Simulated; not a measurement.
## Finding the fault: generalised stacking fault on (111) (glide set) of a Ge-Si solid solution (72 atoms)

Program: an electronic-structure code. The cell: 51 Ge and 21 Si.

Input file input.yaml:

```yaml
crystal:
  lattice:
    - [6.84865, 0.0, 0.0]
    - [0.0, 11.86221, 0.0]
    - [0.5707, 0.0, 19.57091]
  atoms:
    - { symbol: Ge, position: [0.49677, 0.16762, 0.0209] }
    - { symbol: Ge, position: [0.48619, 0.16677, 0.14499] }
    - { symbol: Ge, position: [0.81705, 0.16683, 0.18546] }
    - { symbol: Si, position: [0.8059, 0.16645, 0.30862] }
    - { symbol: Si, position: [0.99902, 0.00021, 0.02095] }
    - { symbol: Ge, position: [0.98785, 0.99899, 0.14373] }
    - { symbol: Si, position: [0.31558, 0.9999, 0.18511] }
    - { symbol: Ge, position: [0.30509, 0.00087, 0.31042] }
    - { symbol: Ge, position: [0.63723, 0.00085, 0.35052] }
    - { symbol: Si, position: [0.62627, 0.00022, 0.47445] }
    - { symbol: Si, position: [0.49855, 0.50021, 0.02067] }
    - { symbol: Si, position: [0.49071, 0.49971, 0.14401] }
    - { symbol: Ge, position: [0.8167, 0.50021, 0.18627] }
    - { symbol: Ge, position: [0.80629, 0.49976, 0.30857] }
    - { symbol: Si, position: [0.99858, 0.3347, 0.02084] }
    - { symbol: Ge, position: [0.98712, 0.33449, 0.14516] }
    - { symbol: Ge, position: [0.31766, 0.33224, 0.186] }
    - { symbol: Si, position: [0.30659, 0.33256, 0.30957] }
    [... 48 atom lines left out ...]
    - { symbol: Ge, position: [0.5962, 0.66607, 0.84572] }
    - { symbol: Si, position: [0.58668, 0.66567, 0.96911] }
    - { symbol: Si, position: [0.0949, 0.4992, 0.8467] }
    - { symbol: Si, position: [0.08781, 0.50099, 0.96973] }
    - { symbol: Ge, position: [0.09698, 0.83368, 0.84522] }
    - { symbol: Si, position: [0.08514, 0.83374, 0.969] }
kpoints:
  mp_grid: { grid: [2, 1, 1] }
hamiltonian:
  xc: pbe
  hubbard: { sites: [{ species: Si, l: p, u_eff: -5.0 }] }
scf:
  occupations: { method: gaussian, width: 0.025 }
  max_iter: 60
output:
  forces: true
```

Started as:

```sh
dft run input.yaml --threads 8 --pin off --max-ram 15872MiB --backend cpu --events-out ev --progress --plain --runs-dir out
```

Numbers of over 12 decimals in the logs are rounded to 6 here.

What it wrote:

```text
Ge: projections on atomic orbitals take those of the free atom [Ar] 3d10 4s2 4p2, of charge +0.00 (hamiltonian.pseudopotentials.projection_atoms); the dataset's partial waves leave at most 1.2e-6 of an orbital's norm unspanned inside its sphere
Si: projections on atomic orbitals take those of the free atom [Ne] 3s2 3p2, of charge +0.00 (hamiltonian.pseudopotentials.projection_atoms); the dataset's partial waves leave at most 6.1e-8 of an orbital's norm unspanned inside its sphere
Engine: dft, x86_64-unknown-linux-gnu
Pseudopotentials: kind: paw
Pseudopotential: Ge, paw, valence charge 14, recommended cutoff 420 eV (normal), Ge.paw
Pseudopotential: Si, paw, valence charge 4, recommended cutoff 420 eV (normal), Si.paw
[... 5 lines on functional and potentials left out ...]
Crystal: 72 atoms, lattice volume = 1589.943 Å³
Basis set: ecut = 420 eV, 31103 PW (Γ), exchange–correlation on 96×160×270 points (8 copies of the dense FFT grid, shifted against one another)
Bands: 471, of which v1, the nominal top of the filled ones, is band 399 counted from 1 (398 counted from 0)
Symmetry: 1 space group operations
Space group: P1 (ITA 1), of the structure as read, at distance tolerance 1.2e-4 Å
k-points: 2
[... 5 lines on functional and potentials left out ...]
Initial density: superposition of atomic densities (chi_scale 0.1, normalization cell, long waves of neutral atoms under a Hubbard term (reshape's long-wave potential 0.22 eV rms, cloud 2.31 Å wide))
Initial wavefunctions: pseudopotential atomic-orbital guess
Functional: x = pbe(κ = 0.804, μ = 0.219515), c = pbe(β = 0.066725)
SCF iter   1: F=—  HF=-232472.624942 eV  |F-HF|=—  |Δ(HF+E_count)|=         —  Δρ=3.96e-2  dr2=2.72e1  ethr=3.10e-3  ⟨swp⟩=5.5  Hψ=3315  notcnv=0  defer=33
preconditioner: auto → Resta (q_TF=auto, 2.432 Å⁻¹)  ε∞=2.8  [insulator: Δε(μ)=0.239 eV  Ē_g=19.857 eV  σ=0.025 eV  W_gap=1.00  n_scr=386 (ndim 8)  ℏωp=26.3 eV  f_vac=0.000  D(μ)=0.00/eV (n_scr^D=0)  ε∞_Penn≈2.8]
SCF iter   2: F=—  HF=-232464.114440 eV  |F-HF|=—  |Δ(HF+E_count)|=    8.51e0  Δρ=2.27e-2  dr2=1.00e1  ethr=3.10e-3  ⟨swp⟩=2.0  Hψ=1146  notcnv=0  defer=129
SCF iter   3: F=—  HF=-232463.245117 eV  |F-HF|=—  |Δ(HF+E_count)|=   8.69e-1  Δρ=1.09e-2  dr2=1.03e1  ethr=1.25e-3  ⟨swp⟩=3.5  Hψ=2123  notcnv=0  defer=130
SCF iter   4: F=—  HF=-232463.068208 eV  |F-HF|=—  |Δ(HF+E_count)|=   1.77e-1  Δρ=5.68e-3  dr2=1.23e1  ethr=1.25e-3  ⟨swp⟩=4.0  Hψ=2097  notcnv=0  defer=128
SCF iter   5: F=—  HF=-232462.356122 eV  |F-HF|=—  |Δ(HF+E_count)|=   7.12e-1  Δρ=2.52e-3  dr2=7.39e-1  ethr=1.25e-3  ⟨swp⟩=2.0  Hψ=1565  notcnv=0  defer=128
SCF iter   6: F=—  HF=-232462.300429 eV  |F-HF|=—  |Δ(HF+E_count)|=   5.57e-2  Δρ=1.09e-3  dr2=4.52e-2  ethr=9.26e-5  ⟨swp⟩=4.5  Hψ=995  notcnv=0  defer=128
SCF iter   7: F=—  HF=-232462.315819 eV  |F-HF|=—  |Δ(HF+E_count)|=   1.54e-2  Δρ=4.88e-4  dr2=1.58e-2  ethr=5.66e-6  ⟨swp⟩=2.0  Hψ=1186  notcnv=0  defer=128
SCF iter   8: F=—  HF=-232462.319868 eV  |F-HF|=—  |Δ(HF+E_count)|=   4.05e-3  Δρ=1.81e-4  dr2=6.10e-3  ethr=1.99e-6  ⟨swp⟩=2.0  Hψ=1035  notcnv=0  defer=128
SCF iter   9: F=—  HF=-232462.319987 eV  |F-HF|=—  |Δ(HF+E_count)|=   1.18e-4  Δρ=9.81e-5  dr2=1.19e-3  ethr=7.64e-7  ⟨swp⟩=2.0  Hψ=970  notcnv=0  defer=128
SCF iter  10: F=—  HF=-232462.320059 eV  |F-HF|=—  |Δ(HF+E_count)|=   7.24e-5  Δρ=4.79e-5  dr2=8.12e-5  ethr=1.50e-7  ⟨swp⟩=2.0  Hψ=966  notcnv=0  defer=128
SCF iter  11: F=—  HF=-232462.320100 eV  |F-HF|=—  |Δ(HF+E_count)|=   4.07e-5  Δρ=2.15e-5  dr2=3.30e-5  ethr=1.02e-8  ⟨swp⟩=2.0  Hψ=1230  notcnv=0  defer=128
SCF iter  12: F=—  HF=-232462.320104 eV  |F-HF|=—  |Δ(HF+E_count)|=   4.86e-6  Δρ=8.87e-6  dr2=3.61e-6  ethr=4.13e-9  ⟨swp⟩=2.0  Hψ=1009  notcnv=0  defer=128
SCF iter  13: F=—  HF=-232462.320106 eV  |F-HF|=—  |Δ(HF+E_count)|=   1.55e-6  Δρ=3.36e-6  dr2=3.60e-7  ethr=4.52e-10  ⟨swp⟩=2.0  Hψ=1029  notcnv=0  defer=128
SCF iter  14: F=—  HF=-232462.320106 eV  |F-HF|=—  |Δ(HF+E_count)|=   3.16e-7  Δρ=1.55e-6  dr2=4.91e-7  ethr=1.25e-11  ⟨swp⟩=4.0  Hψ=2763  notcnv=0
SCF iter  15: F=-232462.320106 eV  HF=-232462.320106 eV  |F-HF|=4.07e-8  |Δ(HF+E_count)|=   3.02e-8  Δρ=6.41e-7  dr2=5.88e-8  ethr=1.25e-11  ⟨swp⟩=2.0  Hψ=2720  notcnv=0
SCF 1 converged in 15 iterations: F = -232462.320106 eV  dr2 = 5.88e-8
[...]
SCF converged after 15 iterations
Free energy (F): -232462.320106 eV
Harris-Foulkes:  -232462.320106 eV  (|F-HF|=4.07e-8)
Internal energy: -232462.320106 eV  (E = F + TS)
E sigma→0 (E₀):  -232462.320106 eV
Entropy (-TS):   -0.000000 eV (-0.000 meV/atom)
Fermi energy:    8.287279 eV
--- Per-component energies (eV) ---
  E_band       = -7868.218004
  E_kinetic    = 6538.369673
  E_local      = -145969.676672  (includes V_loc(G=0)·N_el)
  E_nonlocal   = 21909.415311
  E_hartree    = 64995.682751
  E_xc         = -5010.725835
  E_vxc        = -4274.841604  (∫ρ·V_xc dr)
  E_hubbard    = -78.164470  (on-site DFT+U / exact-exchange correction)
  E_vhub       = -12.140755  (the Hubbard potential's part of the band-sum identity)
  E_paw        = -113801.891158  (= ΣΔE_a)
  E_vpaw       = -16050.692939  (= ΣTr[D̂ρ^β])
  E_aug_tail   = 0.015590  (compensation charges beyond the density's cutoff)
  E_ewald      = -61045.345296
  E_smearing   = -0.000000  (= −TS)
  E_closure    = 0.000000  (closes the sum)
  Σ components = -232462.320106   (vs F -232462.320106, Δ=0.00e0)
--- Forces (eV/Å), atoms counted from 1 ---
  atom   1  Ge    -1.55605057    -0.95782689     0.06529698
  atom   2  Ge    -0.21357258    -0.55019514     0.00250266
  atom   3  Ge     0.06064941    -0.07970535     0.41879501
  atom   4  Si     0.02815636     0.07611073     0.06550801
  atom   5  Si    -1.56193930    -0.53852592    -0.27633592
  atom   6  Ge     0.32106512     0.11377483    -0.27039010
  atom   7  Si     0.45177737    -0.43185212     0.04241722
  atom   8  Ge     0.09766313    -0.13436758    -0.83342054
  atom   9  Ge     0.27762791     0.15839145     0.29732256
  atom  10  Si    -0.21266086     0.40300196     0.11483902
  atom  11  Si    -1.55523078     0.52841653     0.35609864
  atom  12  Si    -0.31571027     0.07562262    -0.41602620
  atom  13  Ge    -0.31816379     0.18406117    -0.38896322
  atom  14  Ge    -0.05734172     0.02157574     0.15352819
[...]
atom  71  Ge     0.01177516    -0.08500618     0.70460766
  atom  72  Si     1.39648867     0.47369439     0.05112276
  max |Σ_I F_I| component: 2.61e-5 eV/Å
Occupation matrices written to <dir>
```

The job ended after 11 s (8 threads of AMD EPYC 9R45, shared host; peak memory 7.4 GiB).

Reading the cycles: dr2 is the Hartree energy of the density residual (eV), the measure of convergence; HF is the Harris–Foulkes estimate of the energy, which meets the free energy F at convergence.

Against a sound run (Kohn-Sham DFT, PBE, PAW (set soft_2), plane waves):

- r.m.s. difference of force components: 20.2 meV/Å
- longest difference of force vectors: 91.98 meV/Å
- force difference over r.m.s. force: 4.256 %

What is at fault here, and what would mend it?

A negative U: hamiltonian.hubbard.sites = [{"species": "Si", "l": "p", "u_eff": -5.0}].

The fix is to take out hamiltonian.hubbard.sites.

The run converged all the same, so the exit status doesn't show the fault.

[Logs are printed without paths, hosts, clocks, repeated set-up lines and the standing remarks that a program may print on its own settings, such as how far it seeks lower states.]

[Hosts, paths, dates, database ids (printed as entryN), source tags and the programs' standing remarks are cut or masked in the printed files.]
